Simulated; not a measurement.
## A low-energy model for IrO2 (1T sheet): bands, U and J

How strongly is the local Coulomb interaction screened in IrO2 (1T sheet)?

Program: an electronic-structure code. Level of theory: non-magnetic PBE, then constrained RPA, plane waves, PAW. Results are calculated unless marked as measured.

**1. The structure**

The cell holds 3 atoms: 1 Ir and 2 O. Its edges and angles: a = 3.148 Å, b = 3.148 Å, c = 28.793 Å, α = 90.0°, β = 90.0°, γ = 120.0°. Vacuum lies along c.

The structure was relaxed with PBE. The structure was generated from a model, not taken from a measurement. The runs that relaxed it are not among those shown. The program's search for lower electronic states was switched off, so nothing shows that the state found is the lowest. Spin-orbit coupling is left out unless a step names it. The default PAW set here is soft_2. Its files were made with PBE. The Coulomb interaction is cut off across the vacuum.

**2. PBE bands and orbital weights**

This step: DFT, PBE, plane waves, PAW.

input.yaml reads:

```yaml
crystal:
  lattice:
    - [0.0, 2.2259212, 2.2259212]
    - [2.2259212, -2.2259212, 0.0]
    - [16.6235821, 16.6235821, -16.6235821]
  atoms:
    - { symbol: Ir, position: [0.0, 0.0, 0.3211981356] }
    - { symbol: O, position: [0.3333333333, 0.6666666667, 0.3521347237] }
    - { symbol: O, position: [0.6666666667, 0.3333333333, 0.2902615474] }
  periodic: [true, true, false]
kpoints:
  mp_grid: { grid: [9, 9, 1] }
  band_path:
    path:
      - [0.0, 0.0, 0.0]
      - [0.5, 0.0, 0.0]
      - [0.33333333, 0.33333333, 0.0]
      - [0.0, 0.0, 0.0]
    npoints: 10
hamiltonian:
  xc: pbe
scf:
  occupations: { method: gaussian, width: 0.08 }
  n_extra_bands: 19
  max_iter: 150
  lower_state_search: "off"
output:
  eigenvalues: true
  forces: true
  stress: true
  fatbands: true
  write_density: true
  write_potential: true
  elf: true
  volumetric_format: npy
```

Launch:

```bash
dft run input.yaml --threads 8 --pin off --max-ram 14745MiB --backend cpu --events-out ev --progress --plain --runs-dir out
```

Numbers of over 12 decimals in the logs are rounded to 6 here.

Log:

```text
scf.n_extra_bands = 19 over 15 filled bands (N_el = 29.0): the run solves 34 bands
Engine: dft, aarch64-unknown-linux-gnu
Pseudopotentials: kind: paw
Pseudopotential: Ir, paw, valence charge 17, recommended cutoff 420 eV (normal), Ir.paw
Pseudopotential: O, paw, valence charge 6, recommended cutoff 420 eV (normal), O.paw
Functional definition: PBE
  parameter kappa = 0.804
  parameter beta = 0.066725
  exchange = pbe_x(kappa = kappa, mu = beta*pi^2/3)
  correlation = pbe_c(beta = beta)
Crystal: 3 atoms, lattice volume = 247.096 Å³
Basis set: ecut = 420 eV, 4789 PW (Γ), exchange–correlation on 48×48×400 points (8 copies of the dense FFT grid, shifted against one another)
Bands: 34, of which v1, the nominal top of the filled ones, is band 15 counted from 1 (14 counted from 0)
Symmetry: 12 space group operations
Space group: P-3m1 (ITA 164), of the structure as read, at distance tolerance 6.3e-5 Å
k-points: 12 of 81
Non-local potential: Ir, projectors of the file, l = 0: 3, l = 1: 2, l = 2: 2, l = 3: 1
Non-local potential: O, projectors of the file, l = 0: 2, l = 1: 2, l = 2: 1
PAW form: soft (Blöchl's): semilocal exchange-correlation on the pseudo side does not see the compensation charge
PAW one-centre angular grid: Ir, 590 points (default); XC on 64 Gauss nodes
PAW one-centre angular grid: O, 110 points (default); XC on 64 Gauss nodes
Initial density: superposition of atomic densities (neutral atoms: chi_scale 0, normalization atom), corrected by the library's trained network
Initial wavefunctions: pseudopotential atomic-orbital guess
Functional: x = pbe(κ = 0.804, μ = 0.219515), c = pbe(β = 0.066725)
SCF iter   1: F=—  HF=-13066.903388 eV  |F-HF|=—  |Δ(HF+E_count)|=         —  Δρ=2.59e-3  dr2=1.06e-2  ethr=1.77e-3  ⟨swp⟩=10.0  Hψ=2827  notcnv=0  defer=103
preconditioner: auto → LDOS  [insulator: Δε(μ)=0.154 eV  Ē_g=17.177 eV  σ=0.080 eV  W_gap=0.67  n_scr=16 (ndim 8)  ℏωp=10.8 eV  f_vac=0.837  D(μ)=2.36/eV (n_scr^D=12)  ε∞_Penn≈1.4  β→1.0]
SCF iter   2: F=—  HF=-13066.904917 eV  |F-HF|=—  |Δ(HF+E_count)|=   1.53e-3  Δρ=9.97e-4  dr2=1.43e-3  ethr=3.65e-5  ⟨swp⟩=3.7  Hψ=912  notcnv=0  defer=169
SCF iter   3: F=—  HF=-13066.904952 eV  |F-HF|=—  |Δ(HF+E_count)|=   3.49e-5  Δρ=2.79e-4  dr2=1.36e-4  ethr=4.94e-6  ⟨swp⟩=4.1  Hψ=625  notcnv=0  defer=169
SCF iter   4: F=—  HF=-13066.904963 eV  |F-HF|=—  |Δ(HF+E_count)|=   1.07e-5  Δρ=8.64e-5  dr2=1.60e-5  ethr=4.67e-7  ⟨swp⟩=3.1  Hψ=492  notcnv=0  defer=169
SCF iter   5: F=—  HF=-13066.904806 eV  |F-HF|=—  |Δ(HF+E_count)|=   1.57e-4  Δρ=3.56e-5  dr2=2.73e-6  ethr=5.51e-8  ⟨swp⟩=2.7  Hψ=535  notcnv=0  defer=169
SCF iter   6: F=—  HF=-13066.904816 eV  |F-HF|=—  |Δ(HF+E_count)|=   9.76e-6  Δρ=1.30e-5  dr2=4.18e-7  ethr=9.43e-9  ⟨swp⟩=2.7  Hψ=399  notcnv=0  defer=169
SCF iter   7: F=-13066.904818 eV  HF=-13066.904818 eV  |F-HF|=9.05e-8  |Δ(HF+E_count)|=   1.99e-6  Δρ=1.33e-6  dr2=6.52e-9  ethr=3.45e-10  ⟨swp⟩=37.4  Hψ=6057  notcnv=0
SCF 1 converged in 7 iterations: F = -13066.904818 eV  dr2 = 6.52e-9
  greatest PAW one-centre occupation: 1.000 electrons in one spin orbital (limit 2), on the Ir atom at site 0 (counted from 0), in its partial waves of l = 0
NSCF: frozen V_eff on 31 k-points
WARN: The output density's exchange-correlation potential varies sharply where the density is thin. Do not read a vacuum level from v_tot or v_xc, or from such a field of the output density. On a cell that repeats whose density bears no net charge and no dipole along the vacuum's axis use v_es (v_loc + v_h of the components); under efield.dipole_correction with no amplitude use v_es + v_field, which holds any externa [...]
SCF converged after 7 iterations
Free energy (F): -13066.904818 eV
Harris-Foulkes:  -13066.904818 eV  (|F-HF|=9.05e-8)
Internal energy: -13066.896742 eV  (E = F + TS)
E sigma→0 (E₀):  -13066.900780 eV
Entropy (-TS):   -0.008076 eV (-2.692 meV/atom)
Fermi energy:    -6.344120 eV
--- Per-component energies (eV) ---
  E_band       = -810.236874
  E_kinetic    = 968.460203
  E_local      = -58420.857317  (includes V_loc(G=0)·N_el)
  E_nonlocal   = 169.649721
  E_hartree    = 28629.147173
  E_xc         = -412.113355
  E_vxc        = -483.796056  (∫ρ·V_xc dr)
  E_paw        = -9538.641529  (= ΣΔE_a)
  E_vpaw       = -301.983971  (= ΣTr[D̂ρ^β])
  E_aug_tail   = 0.004938  (compensation charges beyond the density's cutoff)
  E_ewald      = 25537.453425
  E_smearing   = -0.008076  (= −TS)
  E_closure    = 0.000000  (closes the sum)
  Σ components = -13066.904818   (vs F -13066.904818, Δ=0.00e0)
--- Forces (eV/Å), atoms counted from 1 ---
  atom   1  Ir     0.00000000     0.00000000    -0.00000000
  atom   2  O      0.00187879     0.00187879    -0.00187879
  atom   3  O     -0.00187879    -0.00187879     0.00187879
  max |Σ_I F_I| component: 9.32e-18 eV/Å
--- 2D stress c σ (N/m, compression-positive) ---
        0.021217      -0.010608       0.010608
       -0.010608       0.021217       0.010608
        0.010608       0.010608       0.021217
  P = ½ c Tr σ = 0.0318 N/m
--- Band table (eV; the first three rows and the last of 12) ---
  k-point 0: bands = [... 11 lower, -9.2556, -8.2560, -8.2560, -5.8333, -1.9349 (-1.9349°), -1.9349 (-1.9349°), -1.6647 (-1.6647°), -0.5277 (-0.5284°), ... 15 higher]
  k-point 1: bands = [... 11 lower, -9.2199, -7.7413, -7.7305, -5.7906, -2.4859, -2.0820, -1.2690 (-1.2690°), -0.2201 (-0.2211°), ... 15 higher]
  k-point 2: bands = [... 11 lower, -9.0509, -7.2449, -7.1539, -5.9828, -3.3731, -2.3602, -0.2216 (-0.2216°), 0.4805 (0.4798°), ... 15 higher]
  k-point 11: bands = [... 11 lower, -9.8850, -8.0448, -6.3801, -6.3801, -3.4150, -3.4150, 4.0601, 4.1733, ... 15 higher]
  ° read free of the cell's end (the report's vacuum.weakly_bound_levels)
```

Wall time 3.9 s (8 threads of Arm Neoverse V1, shared host); peak memory 0.68 GiB.

In the SCF lines HF is the Harris–Foulkes energy and dr2 the Hartree energy of the density residual, in eV; the loop may stop once dr2 is under the threshold and the program's other checks hold. Hψ counts applications of the Hamiltonian.

Electronic bands along the path, in eV, zero at the Fermi level:

| point | band 11 | band 12 | band 13 | band 14 | band 15 | band 16 | band 17 | band 18 |
| --- | --- | --- | --- | --- | --- | --- | --- | --- |
| Γ | -2.91 | -2.91 | -1.91 | -1.91 | 0.51 | 4.41 | 4.41 | 4.68 |
| halfway | -4.16 | -2.69 | -0.81 | -0.74 | 0.24 | 2.80 | 3.93 | 6.45 |
| M | -4.22 | -2.86 | -1.29 | -1.05 | -0.54 | 2.66 | 3.97 | 9.28 |
| halfway | -4.31 | -3.14 | -1.47 | -0.65 | -0.05 | 2.69 | 3.47 | 9.79 |
| K | -4.28 | -3.54 | -1.70 | -0.04 | -0.04 | 2.93 | 2.93 | 10.40 |
| halfway | -4.72 | -2.48 | -1.05 | -0.19 | -0.04 | 2.81 | 3.51 | 7.01 |
| Γ | -2.91 | -2.91 | -1.91 | -1.91 | 0.51 | 4.41 | 4.41 | 4.68 |

Of the projections kept (Ir 5d, O 2p), the largest for each band there; the rest of the weight can lie on other orbitals:

```csv
point,band 11,band 12,band 13,band 14,band 15,band 16,band 17,band 18
Γ,O 2p 0.99,O 2p 0.99,Ir 5d 0.99,Ir 5d 0.99,Ir 5d 0.52,Ir 5d 0.50,Ir 5d 0.50,O 2p 0.10
M,O 2p 0.97,O 2p 0.98,Ir 5d 0.95,Ir 5d 1.00,Ir 5d 0.65,Ir 5d 0.59,Ir 5d 0.52,-
K,O 2p 0.64,O 2p 0.98,Ir 5d 0.99,Ir 5d 0.65,Ir 5d 0.65,Ir 5d 0.58,Ir 5d 0.58,-
Γ,O 2p 0.99,O 2p 0.99,Ir 5d 0.99,Ir 5d 0.99,Ir 5d 0.52,Ir 5d 0.50,Ir 5d 0.50,O 2p 0.10
```

ELF in the ca plane at fractional y = 0.333, with atoms of O within 0.2 Å of it. It is the smooth field of the valence electrons, not physical close to the nuclei.

Values, 5 rows by 16 columns, each cell a mean:
```
0.00 0.00 0.00 0.00 0.00 0.02 0.36 0.70 0.32 0.10 0.03 0.00 0.00 0.00 0.00 0.00
0.00 0.00 0.00 0.00 0.00 0.05 0.59 0.66 0.47 0.03 0.00 0.00 0.00 0.00 0.00 0.00
0.00 0.00 0.00 0.00 0.00 0.02 0.37 0.70 0.32 0.11 0.03 0.00 0.00 0.00 0.00 0.00
0.00 0.00 0.00 0.00 0.00 0.00 0.05 0.21 0.28 0.34 0.15 0.01 0.00 0.00 0.00 0.00
0.00 0.00 0.00 0.00 0.00 0.00 0.04 0.20 0.29 0.33 0.15 0.01 0.00 0.00 0.00 0.00
```
Columns run along c (16.0 Å, from fractional 0.03 to 0.58 of the cell), rows up along a (3.1 Å). Atoms in or near the plane, at fractional coordinates: O at (0.29, 0.67).

Electrostatic potential energy in the ca plane at fractional y = 0.333, with atoms of O within 0.2 Å of it. With pseudopotentials it is smooth inside the atoms' cores, unlike the true potential.

Ten even steps from '0' (-24 eV) to '9' (0 eV), each cell a mean:
```
99999999999999999998545567899999999999999999
99999999999999999993001778899999999999999999
99999999999999999981000688999999999999999999
99999999999999999994002778899999999999999999
99999999999999999998655567899999999999999999
99999999999999999999863125799999999999999999
99999999999999999999851004789999999999999999
99999999999999999999863135799999999999999999
```
Columns run along c (16.0 Å, from fractional 0.03 to 0.58 of the cell; values clipped at the 3rd and 97th percentile), rows up along a (3.1 Å). Atoms in or near the plane, at fractional coordinates: O at (0.29, 0.67).

**3. Constrained RPA: Ir t2g, bands v3 to v1, 6×6×1 mesh, medium accuracy**

Constrained RPA screens the interaction with every transition except those inside the target bands, which a later many-body model would treat itself.

This step: constrained RPA on PBE, plane waves, PAW.

input.yaml, the sections that differ from step 2:

```yaml
kpoints:
  mp_grid: { grid: [9, 9, 1] }
output:
  crpa:
    kmesh: [6, 6, 1]
    target_bands: [v3, v1]
    projections: [{ species: Ir, l: d, shell: 5, orbitals: [dxz, dyz, dxy] }]
  local_orbitals:
    kmesh: [12, 12, 1]
    orbitals: [{ species: Ir, l: d, shell: 5, orbitals: [dxz, dyz, dxy] }]
    window: { bands: [v3, v1] }
    seedname: lo
# crystal, hamiltonian, scf: as in step 2
```

Log:

```text
[...]
Crystal: 3 atoms, lattice volume = 247.096 Å³
Basis set: ecut = 420 eV, 4789 PW (Γ)
Bands: 34, of which v1, the nominal top of the filled ones, is band 15 counted from 1 (14 counted from 0)
Symmetry: 12 space group operations
[...]
k-points: 12 of 81
[...]
SCF iter   1: F=—  HF=-13066.903236 eV  |F-HF|=—  |Δ(HF+E_count)|=         —  Δρ=2.59e-3  dr2=1.06e-2  ethr=1.77e-3  ⟨swp⟩=10.0  Hψ=2827  notcnv=0  defer=103
[...]
SCF iter   7: F=-13066.904867 eV  HF=-13066.904867 eV  |F-HF|=2.09e-8  |Δ(HF+E_count)|=   2.03e-6  Δρ=1.44e-6  dr2=6.17e-9  ethr=3.45e-10  ⟨swp⟩=25.5  Hψ=4373  notcnv=0
SCF 1 converged in 7 iterations: F = -13066.904867 eV  dr2 = 6.17e-9
[...]
NSCF: frozen V_eff on 22 k-points
[...]
cRPA screening: q 1/36
cRPA screening: q 2/36
cRPA screening: q 8/36 (q-point 3)
cRPA screening: q 14/36 (q-point 4)
cRPA screening: q 17/36 (q-point 8)
cRPA screening: q 23/36 (q-point 9)
cRPA screening: q 35/36 (q-point 15)
SCF converged after 7 iterations
Free energy (F): -13066.904867 eV
[...]
Internal energy: -13066.896791 eV  (E = F + TS)
E sigma→0 (E₀):  -13066.900829 eV
Entropy (-TS):   -0.008076 eV (-2.692 meV/atom)
Fermi energy:    -6.344020 eV
[...]
--- Band table (eV; the first three rows and the last of 12) ---
  k-point 0: bands = [... 11 lower, -9.2555, -8.2559, -8.2559, -5.8332, -1.9348, -1.9348, -1.6634, -0.5281, ... 15 higher]
  k-point 1: bands = [... 11 lower, -9.2198, -7.7412, -7.7304, -5.7905, -2.4858, -2.0819, -1.2677, -0.2213, ... 15 higher]
  k-point 2: bands = [... 11 lower, -9.0508, -7.2448, -7.1538, -5.9827, -3.3730, -2.3601, -0.2200, 0.4800, ... 15 higher]
  k-point 11: bands = [... 11 lower, -9.8849, -8.0447, -6.3800, -6.3800, -3.4149, -3.4149, 4.0611, 4.1737, ... 15 higher]
  the weakly bound empty levels are not read free of the cell's end (no_gap_told)
--- cRPA (band scheme, projected local orbitals): target bands 13..15 (1-based), 3 Wannier function(s), 6×6×1 mesh, 30 bands' worth read of 35 solved, ecut_chi 136.0 eV, v(q+G=0) probe_charge, pair densities all_electron ---
  χ-basis size per q: N_G = 817..927
  window electrons = 5.0000, filled by tetrahedron_uncorrected; constrained ε̄⁻¹(q = 0, 0) head = 0.691279; min gauge Gram eig = 0.4619
  Kanamori averages over each shell's own Wannier functions (sites counted from 0, functions from 1):
    Site 0, 5D, 3 of 5 d orbitals (Wannier functions 1, 2, 3; wannier90's mr 2, 3, 5):
      screened: U = 3.7655 eV, U' = 3.1180 eV, J = 0.2852 eV
      screened, to within: U = 1.3e-2 eV, U' = 1.3e-2 eV, J = 7.3e-4 eV
      bare: V = 11.5994 eV, V' = 10.6375 eV, J = 0.4163 eV
  Hermiticity witness max|P − P†| over intra, direct and exchange elements: 1.78e-15 eV (screened), 2.93e-17 eV (bare)
  Reality witness max|Im| over intra, direct and exchange elements: 3.97e-17 eV (screened), 7.28e-17 eV (bare)
```

It took 34 s on 8 threads; peak memory 2.1 GiB.

Numbers from this step:

```
U                                                 : 3.765 eV
U prime (inter-orbital)                           : 3.118 eV
J                                                 : 0.2852 eV
bare V                                            : 11.60 eV
bare J                                            : 0.4163 eV
stated bound on U                                 : 0.01260 eV
U over bare V                                     : 0.3246
electrons in the window                           : 5.000
head of the constrained inverse dielectric matrix : 0.6913
least eigenvalue of the projection's overlap      : 0.4619
target functions                                  : 3
bands in the sums                                 : 30
r.m.s. miss of the model bands                    : 0.002882 eV
width of the target bands                         : 2.465 eV
weight of the projected orbitals in the window    : 0.7529
```

On the Ir t2g shell, screening brings the on-site interaction from 11.6 eV down to U = 3.77 eV.

Kanamori averages over each shell's functions. Crpa shells, by row:

```
site  element  shell  orbitals  U (eV)  U' (eV)  J (eV)  bare V (eV)  bare V' (eV)  bare J (eV)  bound on U (eV)
   1       Ir     5D         3   3.765    3.118  0.2852         11.6         10.64       0.4163           0.0126
```

Density-density elements U_iijj, eV. U matrix, by row:

```csv
orbital,Ir1 dxz,Ir1 dyz,Ir1 dxy
Ir1 dxz,3.765,3.118,3.118
Ir1 dyz,3.118,3.765,3.118
Ir1 dxy,3.118,3.118,3.765
```

Exchange elements U_ijji, eV. J matrix, by row:

| orbital | Ir1 dxz | Ir1 dyz | Ir1 dxy |
| --- | --- | --- | --- |
| Ir1 dxz | - | 0.285 | 0.285 |
| Ir1 dyz | 0.285 | - | 0.285 |
| Ir1 dxy | 0.285 | 0.285 | - |

Projected local orbitals of the target window. Electronic bands along the path, in eV, zero at the Fermi level; # counts the bands kept:

```csv
point,#1,#2,#3
Γ,-1.91,-1.91,0.51
halfway,-0.81,-0.74,0.24
M,-1.29,-1.05,-0.54
halfway,-1.47,-0.65,-0.05
K,-1.70,-0.04,-0.04
halfway,-1.05,-0.19,-0.04
Γ,-1.91,-1.91,0.51
```

The same for Kohn-Sham, solved directly:

```csv
point,#1,#2,#3
Γ,-1.91,-1.91,0.51
M,-1.29,-1.05,-0.54
K,-1.70,-0.04,-0.04
Γ,-1.91,-1.91,0.51
```

The first set of electronic bands as a text plot (rows in eV):

```
    0.5 |*******                                         ********
    0.4 |       **
    0.3 |                                             ***
    0.2 |         **                         *****
    0.1 |                            ****  **
    0.0 |           **             **    **       ****
   -0.1 |                               *
   -0.2 |                         *   **            **
   -0.3 |                       **         **
   -0.4 |             **       *     *            **
   -0.5 |               *******     *        **       ***
   -0.6 |             **           *
   -0.7 |         ******          *            ***
   -0.8 |         **    **                               **
   -0.9 |       **             ***
   -1.0 |                 *****                   ****
   -1.1 |     **          **                   ***    ***
   -1.2 |     **            ***                          ****
   -1.3 |                      ***
   -1.4 |   **                    **         **            **
   -1.6 |                           **
   -1.7 |                             *******                ***
   -1.8 | **                                                 ***
   -1.9 |*                                                      *
         Γ                   M           K                      Γ
```

Onsite levels, by row:

| orbital | level less Fermi level (eV) |
| --- | --- |
| Ir1 dxz | -0.6164 |
| Ir1 dyz | -0.6164 |
| Ir1 dxy | -0.6164 |

Largest distinct elements between sites. Hoppings, by row:

```
   from       to     cell  distance (Å)   t (eV)
Ir1 dxz  Ir1 dxy    1 0 0         3.148  -0.1935
Ir1 dxy  Ir1 dxy   0 -2 0         6.296  -0.1573
Ir1 dxy  Ir1 dyz   0 -1 0         3.148   -0.101
Ir1 dxy  Ir1 dxy    0 1 0         3.148   0.0831
Ir1 dxy  Ir1 dyz   -1 1 0         5.452    0.071
Ir1 dyz  Ir1 dyz  -1 -1 0         3.148  -0.0232
Ir1 dxy  Ir1 dxy   -1 1 0         5.452  -0.0175
Ir1 dxy  Ir1 dxz   1 -2 0         8.329   -0.012
Ir1 dxz  Ir1 dxy    0 2 0         6.296  -0.0117
Ir1 dyz  Ir1 dyz   -4 0 0         12.59   -0.007
Ir1 dyz  Ir1 dxz    0 2 0         6.296   0.0062
Ir1 dxy  Ir1 dyz  -3 -3 0         9.444   0.0045
```

[end of part 1 of 3]

[Paths, hosts, dates, memory and timing lines, banners, echoed tables and standing remarks are left out of the program output.]

[Logs are printed without paths, hosts, clocks, repeated set-up lines and the standing remarks that a program may print on its own settings, such as how far it seeks lower states.]

[Runs of the session that timed out or met a known fault of the program may be left out.]

[Hosts, paths, dates, database ids (printed as entryN), source tags and the programs' standing remarks are cut or masked in the printed files.]
